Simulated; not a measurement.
# Simulated STM of ZrSi2N4, 3 layers, AA', part 2 of 4

Aim: Tersoff-Hamann images and vacuum spectra of ZrSi2N4, 3 layers, AA'.

Plane-wave DFT, LDA, built-in PAW (the session's first sound run).

So far. Step 2 (Relaxation): The lattice constant a goes from 2.920 to 3.012 Å.

## (3) Band densities for the images

This step: plane-wave DFT, LDA, built-in PAW; Tersoff-Hamann images.

In the Tersoff-Hamann model the current follows the density of the states between the Fermi level and the bias, at the tip's place. That density is a faint tail, so the mesh is dense, empty bands are added and converged tightly, and narrow windows give the spectrum.

The cell differs from the one that the last finished run ended in (c 88.592 → 42.833 Å).

input.yaml

```yaml
crystal:
  lattice:
    - [3.0122095481, 0.0, 0.0]
    - [-1.506104774, 2.6086499901, 0.0]
    - [0.0, 0.0, 42.8325957776]
  atoms:
    - { symbol: "N", position: [0.0, 0.0, 0.1984469969] }
    - { symbol: Si, position: [0.3333333333, 0.6666666667, 0.2091916027] }
    - { symbol: "N", position: [0.3333333333, 0.6666666667, 0.249453597] }
    - { symbol: Zr, position: [0.0, 0.0, 0.2786135673] }
    - { symbol: "N", position: [0.3333333333, 0.6666666667, 0.3077851948] }
    - { symbol: Si, position: [0.3333333333, 0.6666666667, 0.3480239346] }
    - { symbol: "N", position: [0.0, 0.0, 0.3585754318] }
    - { symbol: "N", position: [0.3333333333, 0.6666666667, 0.4200366651] }
    - { symbol: Si, position: [0.0, 0.0, 0.430588143] }
    - { symbol: "N", position: [0.0, 0.0, 0.4708288597] }
    - { symbol: Zr, position: [0.3333333333, 0.6666666667, 0.5] }
    - { symbol: "N", position: [0.0, 0.0, 0.5291711403] }
    - { symbol: Si, position: [0.0, 0.0, 0.569411857] }
    - { symbol: "N", position: [0.3333333333, 0.6666666667, 0.5799633349] }
    - { symbol: "N", position: [0.0, 0.0, 0.6414245682] }
    - { symbol: Si, position: [0.3333333333, 0.6666666667, 0.6519760654] }
    - { symbol: "N", position: [0.3333333333, 0.6666666667, 0.6922148052] }
    - { symbol: Zr, position: [0.0, 0.0, 0.7213864327] }
    - { symbol: "N", position: [0.3333333333, 0.6666666667, 0.750546403] }
    - { symbol: Si, position: [0.3333333333, 0.6666666667, 0.7908083973] }
    - { symbol: "N", position: [0.0, 0.0, 0.8015530031] }
kpoints:
  mp_grid: { grid: [24, 24, 1] }
hamiltonian:
  xc: lda
scf:
  occupations: { method: fermi_dirac, width: 0.05 }
  convergence: { dr2_threshold: 1.0e-09 }
  n_extra_bands: 31
efield:
  axis: 3
  dipole_correction: true
  ramp_position: 0.97
  ramp_width: 0.06
output:
  band_densities:
    - { e_range: [-0.8, 0] }
    - { e_range: [-2.0, 0] }
    - { e_range: [-3.0, 0] }
    - { e_range: [0, 0.8] }
    - { e_range: [0, 2.0] }
    - { e_range: [0, 3.0] }
    - { e_range: [-3.0, -2.8] }
    - { e_range: [-2.8, -2.6] }
    - { e_range: [-2.6, -2.4] }
    - { e_range: [-2.4, -2.2] }
    - { e_range: [-2.2, -2.0] }
    - { e_range: [-2.0, -1.8] }
    - { e_range: [-1.8, -1.6] }
    - { e_range: [-1.6, -1.4] }
    - { e_range: [-1.4, -1.2] }
    - { e_range: [-1.2, -1.0] }
    - { e_range: [-1.0, -0.8] }
    - { e_range: [-0.8, -0.6] }
    - { e_range: [-0.6, -0.4] }
    - { e_range: [-0.4, -0.2] }
    - { e_range: [-0.2, 0.0] }
    - { e_range: [0.0, 0.2] }
    - { e_range: [0.2, 0.4] }
    - { e_range: [0.4, 0.6] }
    - { e_range: [0.6, 0.8] }
    - { e_range: [0.8, 1.0] }
    - { e_range: [1.0, 1.2] }
    - { e_range: [1.2, 1.4] }
    - { e_range: [1.4, 1.6] }
    - { e_range: [1.6, 1.8] }
    - { e_range: [1.8, 2.0] }
    - { e_range: [2.0, 2.2] }
    - { e_range: [2.2, 2.4] }
    - { e_range: [2.4, 2.6] }
    - { e_range: [2.6, 2.8] }
    - { e_range: [2.8, 3.0] }
  band_residual_tolerance: 0.0001
  dos: { projected: true, e_range: [-5, 4] }
  write_potential: true
  write_density: true
  volumetric_format: npy
```

Run with:

```console
$ dft run input.yaml --threads 4 --pin off --max-ram 12288MiB --backend cpu --events-out ev --progress --plain --runs-dir out
```

Numbers of over 12 decimals in the logs are rounded to 6 here.

Log:

```text
[...]
Crystal: 21 atoms, lattice volume = 336.570 Å³
Basis set: ecut = 420 eV, 6347 PW (Γ)
Bands: 91, of which v1, the nominal top of the filled ones, is band 60 counted from 1 (59 counted from 0)
Symmetry: 6 space group operations
k-points: 61 of 576 (time reversal used)
[...]
SCF iter   1: F=—  HF=-20394.884918 eV  |F-HF|=—  |Δ(HF+E_count)|=         —  Δρ=8.10e-3  dr2=2.96e-1  ethr=1.77e-3  p=-0.000 e·Å  D=-4.11e-14 V/Å  ΔV_dip=0.00 eV  dr2_dipole=7.66e-7  V_vac-E_F(+/−)=5.14/5.14 eV  ⟨swp⟩=7.7  Hψ=28414  notcnv=0  defer=1074
efield: sawtooth ramp at fractional position 0.9700 (set: `efield.ramp_position`, or a place that a band, a saddle search or an elastic batch's reference lends), width 0.0600; the density the first Hamiltonian is built on has a dipole p = -0.000 e·Å; the dipole correction subtracts the counter field D = -4.11e-14 V/Å, which shifts the + side's vacuum level by +0.00 eV against the − side's; the planar-averaged density in the ramp window peaks in size at 3.1e-5 e/Å³
[...]
SCF iter   2: F=—  HF=-20394.812437 eV  |F-HF|=—  |Δ(HF+E_count)|=   7.25e-2  Δρ=3.71e-3  dr2=4.90e-2  ethr=2.46e-4  p=0.000 e·Å  D=1.31e-4 V/Å  ΔV_dip=-0.01 eV  dr2_dipole=1.54e-6  V_vac-E_F(+/−)=5.40/5.41 eV  ⟨swp⟩=2.7  Hψ=9483  notcnv=0  defer=1264
[...]
SCF iter  13: F=-20394.803660 eV  HF=-20394.803660 eV  |F-HF|=4.22e-10  |Δ(HF+E_count)|=  9.09e-11  Δρ=2.22e-7  dr2=4.73e-10  ethr=1.00e-12  p=-0.000 e·Å  D=-1.91e-8 V/Å  ΔV_dip=0.00 eV  dr2_dipole=9.41e-14  V_vac-E_F(+/−)=5.86/5.86 eV  ⟨swp⟩=2.0  Hψ=8651  notcnv=0
SCF 1 converged in 13 iterations: F = -20394.803660 eV  dr2 = 4.73e-10
[...]
SCF converged after 13 iterations
Free energy (F): -20394.803660 eV
[...]
Internal energy: -20394.803657 eV  (E = F + TS)
E sigma→0 (E₀):  -20394.803658 eV
Entropy (-TS):   -0.000003 eV (-0.000 meV/atom)
Fermi energy:    5.435504 eV
Dipole field:    D = 0.000000 V/Å  (p = 0.000001 e·Å, saw-weighted, corrected)
Work function:   Φ+ = 5.8650 eV   Φ− = 5.8649 eV
Levels:          The Fermi level and band energies are counted from a zero that moves with the ramp; work functions are not
[...]
--- Band table (eV; the first three rows and the last of 61) ---
  k-point 0: bands = [... 56 lower, 3.7756, 3.7756, 4.0920, 4.4601, 6.9940, 7.0323, 7.0761, 8.9855, ... 27 higher]
  k-point 1: bands = [... 56 lower, 3.7609, 3.8164, 4.1141, 4.4595, 7.0117, 7.0446, 7.0799, 9.0635, ... 27 higher]
  k-point 2: bands = [... 56 lower, 3.7386, 3.8784, 4.1450, 4.4451, 7.0094, 7.0278, 7.0417, 8.9956, ... 27 higher]
  k-point 60: bands = [... 56 lower, 4.0530, 4.8178, 4.8790, 4.8818, 6.6916, 6.7019, 6.7078, 9.5249, ... 27 higher]
--- Band densities, each state counted as filled ---
  window                                       electrons  max residual (eV)  cut levels
  e_range: [-0.8, 0]                            0.583333             2.1e-6           0
  e_range: [-2, 0]                             13.145833             2.1e-6           0
  e_range: [-3, 0]                             24.909722             2.1e-6           0
  e_range: [0, 0.8]                             2.510417             3.3e-5           0
  e_range: [0, 2]                               6.000000             3.4e-5           0
  e_range: [0, 3]                               6.645833             3.4e-5           0
  e_range: [-3, -2.8]                           2.364583             1.7e-6           0
  e_range: [-2.8, -2.6]                         2.416667             1.7e-6           0
  e_range: [-2.6, -2.4]                         2.065972             1.7e-6           0
  e_range: [-2.4, -2.2]                         2.531250             1.8e-6           0
  e_range: [-2.2, -2]                           2.385417             1.9e-6           0
  e_range: [-2, -1.8]                           2.128472             1.7e-6           0
  e_range: [-1.8, -1.6]                         3.479167             1.8e-6           0
  e_range: [-1.6, -1.4]                         2.652778             1.9e-6           0
  e_range: [-1.4, -1.2]                         2.569444             1.9e-6           0
  e_range: [-1.2, -1]                           1.083333             1.8e-6           0
  e_range: [-1, -0.8]                           0.649306             2.0e-6           0
  e_range: [-0.8, -0.6]                         0.465278             2.0e-6           0
  e_range: [-0.6, -0.4]                         0.118056             2.1e-6           0
  e_range: [-0.4, -0.2]                         0.000000                  -           0
  e_range: [-0.2, 0]                            0.000000                  -           0
  e_range: [0, 0.2]                             0.000000                  -           0
  e_range: [0.2, 0.4]                           0.000000                  -           0
  e_range: [0.4, 0.6]                           0.000000                  -           0
  e_range: [0.6, 0.8]                           2.510417             3.3e-5           0
  e_range: [0.8, 1]                             1.937500             3.1e-5           0
  e_range: [1, 1.2]                             0.770833             3.4e-5           0
  e_range: [1.2, 1.4]                           0.395833             2.8e-5           0
  e_range: [1.4, 1.6]                           0.277778             2.9e-5           0
  e_range: [1.6, 1.8]                           0.107639             2.9e-5           0
  e_range: [1.8, 2]                             0.000000                  -           0
  e_range: [2, 2.2]                             0.000000                  -           0
  e_range: [2.2, 2.4]                           0.000000                  -           0
  e_range: [2.4, 2.6]                           0.000000                  -           0
  e_range: [2.6, 2.8]                           0.093750             2.6e-5           0
  e_range: [2.8, 3]                             0.552083             3.3e-5           0
```

Wall time 94 s (4 threads of Arm Neoverse V2, shared host); peak memory 2.3 GiB.

The column dr2 measures how far the density is from self-consistency, as an energy; F and HF (Harris–Foulkes) agree once it is small.

Numbers from this step:

* dipole along the normal: 5.56e-7 e·Å
* decay constant at -0.8 V: 1.787 Å⁻¹
* decay constant at -2 V: 1.570 Å⁻¹
* decay constant at -3 V: 1.550 Å⁻¹
* decay constant at +0.8 V: 1.388 Å⁻¹
* decay constant at +2 V: 1.259 Å⁻¹
* decay constant at +3 V: 1.294 Å⁻¹

Tip height over the top atom over a1 and a2. Constant current at the density 9.689e-08 e/Å^3, sample bias +3 V.

Values in Å, 12 rows by 16 columns, each cell a mean:
```
4.99 5.00 5.00 5.00 5.01 5.01 5.02 5.02 5.02 5.02 5.01 5.01 5.00 5.00 4.99 4.99
5.00 5.00 5.01 5.02 5.03 5.03 5.04 5.04 5.04 5.03 5.02 5.01 5.00 5.00 4.99 4.99
5.00 5.01 5.02 5.03 5.04 5.05 5.05 5.05 5.04 5.03 5.02 5.01 5.00 4.99 4.99 4.99
5.00 5.02 5.03 5.04 5.05 5.06 5.06 5.05 5.04 5.03 5.01 5.00 4.99 4.98 4.98 4.99
5.01 5.02 5.04 5.05 5.06 5.06 5.05 5.04 5.03 5.01 4.99 4.98 4.97 4.97 4.98 4.99
5.01 5.02 5.04 5.05 5.05 5.05 5.04 5.02 5.00 4.99 4.97 4.96 4.95 4.96 4.97 4.99
5.01 5.02 5.03 5.04 5.03 5.03 5.01 5.00 4.98 4.96 4.95 4.94 4.95 4.95 4.97 4.99
5.00 5.01 5.02 5.02 5.02 5.01 4.99 4.98 4.96 4.95 4.94 4.94 4.94 4.95 4.97 4.99
5.00 5.01 5.01 5.01 5.00 4.99 4.98 4.96 4.95 4.94 4.94 4.94 4.95 4.96 4.98 4.99
5.00 5.00 5.00 4.99 4.99 4.98 4.97 4.96 4.95 4.95 4.95 4.96 4.96 4.97 4.98 4.99
4.99 4.99 4.99 4.99 4.99 4.98 4.98 4.97 4.97 4.97 4.97 4.98 4.98 4.98 4.99 4.99
4.99 4.99 4.99 4.99 4.99 4.99 5.00 5.00 5.00 5.00 5.00 4.99 4.99 4.99 4.99 4.99
```
Columns: a1 from 0 to 0.958; rows upwards: a2 from 0 to 0.958.

Tip height over the top atom over a1 and a2. Constant current at the density 1.401e-09 e/Å^3, sample bias -0.8 V.

Values in Å, 12 rows by 16 columns, each cell a mean:
```
5.19 5.18 5.14 5.10 5.04 4.98 4.91 4.88 4.88 4.93 5.00 5.06 5.12 5.15 5.18 5.19
5.16 5.13 5.09 5.04 4.97 4.91 4.86 4.86 4.89 4.95 5.02 5.07 5.12 5.15 5.17 5.17
5.10 5.07 5.01 4.96 4.89 4.85 4.82 4.84 4.90 4.95 5.02 5.06 5.10 5.12 5.13 5.12
5.01 4.98 4.93 4.88 4.83 4.80 4.81 4.84 4.90 4.94 4.99 5.02 5.05 5.06 5.06 5.04
4.93 4.90 4.86 4.84 4.82 4.81 4.83 4.85 4.89 4.91 4.94 4.96 4.97 4.98 4.97 4.95
4.87 4.87 4.87 4.87 4.87 4.87 4.87 4.87 4.87 4.87 4.88 4.88 4.88 4.88 4.88 4.88
4.90 4.92 4.94 4.95 4.94 4.94 4.91 4.89 4.86 4.83 4.80 4.79 4.79 4.81 4.84 4.87
4.98 5.01 5.03 5.03 5.02 4.99 4.95 4.91 4.84 4.79 4.75 4.74 4.78 4.82 4.89 4.94
5.07 5.09 5.10 5.09 5.07 5.03 4.98 4.92 4.84 4.78 4.75 4.78 4.85 4.91 4.98 5.03
5.14 5.15 5.15 5.13 5.10 5.05 4.98 4.92 4.84 4.80 4.81 4.86 4.94 5.01 5.07 5.11
5.18 5.19 5.17 5.15 5.10 5.05 4.97 4.91 4.85 4.84 4.89 4.95 5.03 5.08 5.13 5.16
5.20 5.19 5.17 5.14 5.08 5.02 4.95 4.90 4.87 4.89 4.95 5.02 5.09 5.13 5.17 5.19
```
Columns: a1 from 0 to 0.958; rows upwards: a2 from 0 to 0.958.

Tip height over the top atom over a1 and a2. Constant current at the density 5.960e-05 e/Å^3, sample bias -2 V.

Values in Å, 12 rows by 16 columns, each cell a mean:
```
3.14 3.13 3.10 3.07 3.02 2.98 2.94 2.92 2.93 2.95 3.00 3.04 3.08 3.11 3.13 3.14
3.11 3.09 3.06 3.03 2.98 2.95 2.92 2.91 2.94 2.97 3.01 3.05 3.09 3.11 3.12 3.12
3.07 3.04 3.01 2.98 2.94 2.91 2.90 2.91 2.94 2.97 3.01 3.04 3.07 3.08 3.09 3.08
3.01 2.99 2.95 2.93 2.90 2.89 2.89 2.91 2.94 2.96 2.99 3.01 3.03 3.04 3.04 3.03
2.95 2.94 2.92 2.91 2.90 2.90 2.90 2.91 2.93 2.94 2.96 2.97 2.98 2.98 2.98 2.97
2.92 2.92 2.92 2.92 2.92 2.92 2.92 2.92 2.92 2.92 2.92 2.92 2.92 2.92 2.92 2.92
2.94 2.95 2.96 2.97 2.97 2.96 2.94 2.93 2.91 2.89 2.88 2.88 2.88 2.89 2.90 2.92
2.99 3.01 3.02 3.02 3.01 3.00 2.97 2.94 2.90 2.88 2.86 2.85 2.87 2.89 2.93 2.96
3.05 3.06 3.07 3.06 3.05 3.02 2.98 2.94 2.90 2.87 2.86 2.87 2.90 2.94 2.99 3.02
3.10 3.11 3.11 3.09 3.07 3.03 2.99 2.95 2.90 2.88 2.89 2.91 2.96 3.00 3.05 3.08
3.13 3.13 3.12 3.10 3.07 3.03 2.98 2.94 2.91 2.90 2.93 2.97 3.02 3.06 3.10 3.12
3.15 3.14 3.12 3.10 3.05 3.01 2.96 2.93 2.92 2.93 2.97 3.01 3.06 3.09 3.12 3.14
```
Columns: a1 from 0 to 0.958; rows upwards: a2 from 0 to 0.958.

Tip height over the top atom over a1 and a2. Constant current at the density 1.161e-04 e/Å^3, sample bias -3 V.

Ten even steps from '0' (2.90 Å) to '9' (3.12 Å):
```
999887654322223456788999
998876543221223456788999
988765432211223456788999
887654332111233456788888
776543321111233456777887
665433211111233456677777
554332111111233455666666
443221111111223445555555
332211111111223334444443
222111111111222233333332
221111111111222222222222
122222222222111111111111
222233332222111110011111
233333333322110000000112
344444444322110000001122
455555554332110000011233
566666655432100000012345
677777665432100000123456
788887765432110011234567
888887765432110112345677
999988765432111123456788
999988765432111234567889
999987765322112235677899
999987654322122345678999
```
Columns: a1 from 0 to 0.958; rows upwards: a2 from 0 to 0.958.

Density over a1 and a2. Constant height 5 Å over the top atom, sample bias -0.8 V.

Ten even steps from '_' (0.58 × 1e-9 e/Å³) to '@' (2.94 × 1e-9 e/Å³):
```
@@@@@@%%##**++----::........::----++**##%%@@@@@@
@@@@%%##**++==--::..........::--==++**##%%@@@@@@
%%%%##**++==--::............::--==++**##%%%%%%%%
####**++==--::::..........::::--==++**####%%%%%%
****++==--::::....____....::::--==++****########
++++==--::::....______....::::--==++++**********
==----::::....________....::::----====++++++++==
----::......__________......::------==========--
::::......____________......::::::------------::
..........__________..........::::::::::::::::::
................................................
................................................
........::::::::............________________....
..::::::::::::::::::......__________________....
::----------------::::....________________....::
----==========----::::....______________....::::
==++++++++++++==----::....____________....::----
++**********++====--::....__________....::--====
**########****++==--::....________....::--==++**
##%%%%%%####**++==--::....______....::--==++**##
%%@@@@%%%%##**++==--::....____....::--==++**##%%
@@@@@@%%%%##**++==--::..........::--==++**##%%%%
@@@@@@%%%%##**==--::::........::::--==**##%%%%@@
@@@@@@%%##**++==--::..........::--==++**##%%@@@@
```
Columns: a1 from 0 to 0.958; rows upwards: a2 from 0 to 0.958.

Table of local density of states 4 A over the top atom by energy, zero at the Fermi level of the run, which the smearing sets inside the gap; values in e/(Å³ eV):

| energy (eV) | mean over the cell | over N (atom 21) | over Si (atom 20) |
| --- | --- | --- | --- |
| -2.90 | 1.2e-6 | 1.3e-6 | 1.1e-6 |
| -2.70 | 8.5e-7 | 1.0e-6 | 7.6e-7 |
| -2.50 | 8.5e-7 | 1.1e-6 | 7.4e-7 |
| -2.30 | 5.2e-6 | 5.7e-6 | 4.9e-6 |
| -2.10 | 5.4e-6 | 5.9e-6 | 5.1e-6 |
| -1.90 | 3.0e-6 | 3.6e-6 | 2.7e-6 |
| -1.70 | 2.6e-6 | 3.6e-6 | 2.1e-6 |
| -1.50 | 2.5e-6 | 3.4e-6 | 2.2e-6 |
| -1.30 | 2.8e-6 | 3.5e-6 | 2.4e-6 |
| -1.10 | 1.0e-6 | 1.4e-6 | 8.9e-7 |
| -0.90 | 5.3e-7 | 8.3e-7 | 4.1e-7 |
| -0.70 | 2.0e-7 | 4.4e-7 | 9.3e-8 |
| -0.50 | 5.2e-8 | 1.4e-7 | 6.9e-9 |
| -0.30 | 0 | 0 | 0 |
| -0.10 | 0 | 0 | 0 |
| 0.10 | 0 | 0 | 0 |
| 0.30 | 0 | 0 | 0 |
| 0.50 | 0 | 0 | 0 |
| 0.70 | 2.1e-6 | 2.3e-6 | 2.2e-6 |
| 0.90 | 8.8e-7 | 1.0e-6 | 9.7e-7 |
| 1.10 | 1.9e-7 | 2.2e-7 | 1.9e-7 |
| 1.30 | 1.2e-8 | 1.2e-8 | 1.0e-8 |
| 1.50 | 7.8e-7 | 7.7e-7 | 7.9e-7 |
| 1.70 | 8.2e-7 | 8.1e-7 | 8.3e-7 |
| 1.90 | 0 | 0 | 0 |
| 2.10 | 0 | 0 | 0 |
| 2.30 | 0 | 0 | 0 |
| 2.50 | 0 | 0 | 0 |
| 2.70 | 1.3e-7 | 7.0e-8 | 2.9e-7 |
| 2.90 | 1.3e-6 | 7.9e-7 | 2.6e-6 |

States from -0.8 to 0 eV. Planar mean of the window's density against height over the top atom:

| height over the top atom (Å) | planar mean of the window's density (e/Å³) |
| --- | --- |
| 1.50 | 2.9e-4 |
| 1.75 | 1.3e-4 |
| 2.00 | 5.7e-5 |
| 2.25 | 2.4e-5 |
| 2.50 | 1.0e-5 |
| 2.75 | 4.3e-6 |
| 3.00 | 1.8e-6 |
| 3.25 | 7.3e-7 |
| 3.50 | 3.0e-7 |
| 3.75 | 1.2e-7 |
| 4.00 | 5.0e-8 |
| 4.25 | 2.1e-8 |
| 4.50 | 8.4e-9 |
| 4.75 | 3.4e-9 |
| 5.00 | 1.4e-9 |
| 5.25 | 5.7e-10 |
| 5.50 | 2.4e-10 |
| 5.75 | 9.7e-11 |
| 6.00 | 4.0e-11 |
| 6.25 | 1.6e-11 |
| 6.50 | 6.8e-12 |
| 6.75 | 2.8e-12 |
| 7.00 | 1.2e-12 |

Projected DOS per atom over height of the atomic layer and energy from the Fermi level. Layers: N Si N Zr N Si N N Si N Zr N Si N N Si N Zr N Si N from below.

Ten even steps from '0' (0.00 states/eV) to '9' (2.63 states/eV), each cell a mean:
```
120102112010211201021
010001001000100100010
000000000000000000000
000000000000000000000
000000000000000000000
000000000000000000000
000100000010000001000
000900000090000009000
000100000010000001000
000000000000000000000
000000000000000000000
000000000000000000000
101020220202022020101
405150330414033051504
203130110414011031302
204230220313022032402
103230220323022032301
001120110212011021100
101110000111000011101
202220220222022022202
202120220212022021202
413231441323144132314
```
Columns: height of the atomic layer (Å) from 8.5 to 34.3 (not evenly spaced); rows upwards: energy from the Fermi level (eV) from -4.97 to 3.92.

Band density in the ca plane at fractional y = 0.667, with atoms of Si and N and Zr within 0.2 Å of it.

Ten steps, logarithmic in the rise over the least value, from '0' (0.00 × 1e-2 Å⁻³) to '9' (4.16 × 1e-2 Å⁻³), each cell a mean:
```
00000000001233213202332001233202312321110000
00000000001233213202331000233102312321110000
00000000000122112113553101455311211222232122
00000000000011001025885202687520100112465464
00000000000001000015995102598410000013699896
00000000000001000015884101598410000013699996
00000000000011001025885202688520100113566565
00000000000122112114554102455311211222232132
```
Columns run along c (16.0 Å, from fractional 0.08 to 0.45 of the cell), rows up along a (3.0 Å). Atoms in or near the plane, at fractional coordinates: Si at (0.21, 0.33), N at (0.25, 0.33), N at (0.31, 0.33), Si at (0.35, 0.33), N at (0.42, 0.33).

Band density in the ca plane at fractional y = 0.667, with atoms of Si and N and Zr within 0.2 Å of it.

Values in units of 1e-1 Å⁻³, 5 rows by 16 columns, each cell a mean:
```
0.0 0.0 0.0 0.0 0.3 0.2 0.2 0.2 0.3 0.3 0.2 0.2 0.2 0.2 0.1 0.1
0.0 0.0 0.0 0.0 0.2 0.2 0.2 0.8 0.4 0.6 0.7 0.2 0.2 0.1 0.2 0.2
0.0 0.0 0.0 0.0 0.1 0.1 0.4 4.2 0.8 1.8 3.4 0.2 0.1 0.2 2.7 2.1
0.0 0.0 0.0 0.0 0.1 0.1 0.5 4.9 0.8 2.0 4.0 0.2 0.1 0.3 4.4 3.5
0.0 0.0 0.0 0.0 0.2 0.1 0.2 1.7 0.5 0.9 1.4 0.2 0.1 0.2 0.6 0.4
```
Columns run along c (16.0 Å, from fractional 0.08 to 0.45 of the cell), rows up along a (3.0 Å). Atoms in or near the plane, at fractional coordinates: Si at (0.21, 0.33), N at (0.25, 0.33), N at (0.31, 0.33), Si at (0.35, 0.33), N at (0.42, 0.33).

[end of part 2 of 4]

[Logs are printed without paths, hosts, clocks, repeated set-up lines and the standing remarks that a program may print on its own settings, such as how far it seeks lower states.]

[Hosts, paths, dates, database ids (printed as entryN), source tags and the programs' standing remarks are cut or masked in the printed files.]
